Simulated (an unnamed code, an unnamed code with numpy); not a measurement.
Computed results, one entry a study.

**Band extrema and thermoelectric coefficients of Zn4SeS3 (ordered alloy, x = 0.25, cubic ordering, run in its primitive cell, cell built by hand)**

The structure is cubic, space group P-43m (No. 215). Conventional cell: a = 5.459 Å, b = 5.459 Å, c = 5.459 Å, α = 90.00°, β = 90.00°, γ = 90.00°. Se has 4 Zn at 2.42 Å nearest. Nearest to S lie 4 Zn at 2.34 Å. Nearest to Zn lie 3 S at 2.34 Å and 1 Se at 2.42 Å. Farther neighbours and most contacts between anions are not listed.

```xyz
8
Lattice="5.4591 0.0000 0.0000 0.0000 5.4591 0.0000 0.0000 0.0000 5.4591" Properties=species:S:1:pos:R:3 pbc="T T T"
Se    0.0000    0.0000    0.0000
S     0.0000    2.7296    2.7296
S     2.7296    0.0000    2.7296
S     2.7296    2.7296    0.0000
Zn    1.3994    1.3994    1.3994
Zn    1.3994    4.0597    4.0597
Zn    4.0597    1.3994    4.0597
Zn    4.0597    4.0597    1.3994
```

```yaml
method: DFT r2SCAN, scalar-relativistic, plane waves, PAW; PAW set soft_1
program: the unnamed code and the unnamed code with numpy post-processing
settings_of_one_run: cutoff 500 eV, 4×4×4 k-mesh, fixed occupations, PAW set soft 1
cost: 5 runs, 71 s in all on 8 threads of Intel Xeon at 2.70GHz, shared host (the runs of this entry)
notes: The structure was built from a prototype and need not be the compound’s stable phase. The valence top is 3-fold degenerate, so holes have several branches whose masses depend on direction. Spin–orbit coupling, left out here, would split a branch off, which lowers the hole density of states and the p-type Seebeck coefficient. Semilocal functionals usually give gaps that are too small, and light masses that are too light along with them. Spin–orbit coupling is left out, which can shift and split bands of the heavier elements.
gap: 2.396 eV, direct
valence_band_maximum: Γ
conduction_band_minimum: Γ
electron_masses_m: 0.181, 0.181, 0.181
hole_masses_along_100_from_the_top_branch_down_m: 0.666, 0.666, 0.192
hole_masses_along_111_from_the_top_branch_down_m: 1.43, 1.43, 0.147
seebeck_coefficient_at_300_k_p_type_1e19_cm_minus3_x_y_z: 393, 393, 393 µV/K
```

Zn4SeS3 (ordered alloy, x = 0.25, cubic ordering, run in its primitive cell, cell built by hand) has a direct gap of 2.40 eV at this level, from Γ to Γ, with conductivity masses of 0.18 mₑ (from the curvature) for electrons and 0.78 mₑ (thermal average) for holes. The conduction valley is nearly isotropic.

[Launcher and loader lines and one remark on files are left out of these logs.]

[Logs are printed without paths, hosts, clocks, repeated set-up lines and the standing remarks that a program may print on its own settings, such as how far it seeks lower states.]

[Hosts, paths, dates, database ids (printed as entryN), source tags and the programs' standing remarks are cut or masked in the printed files.]
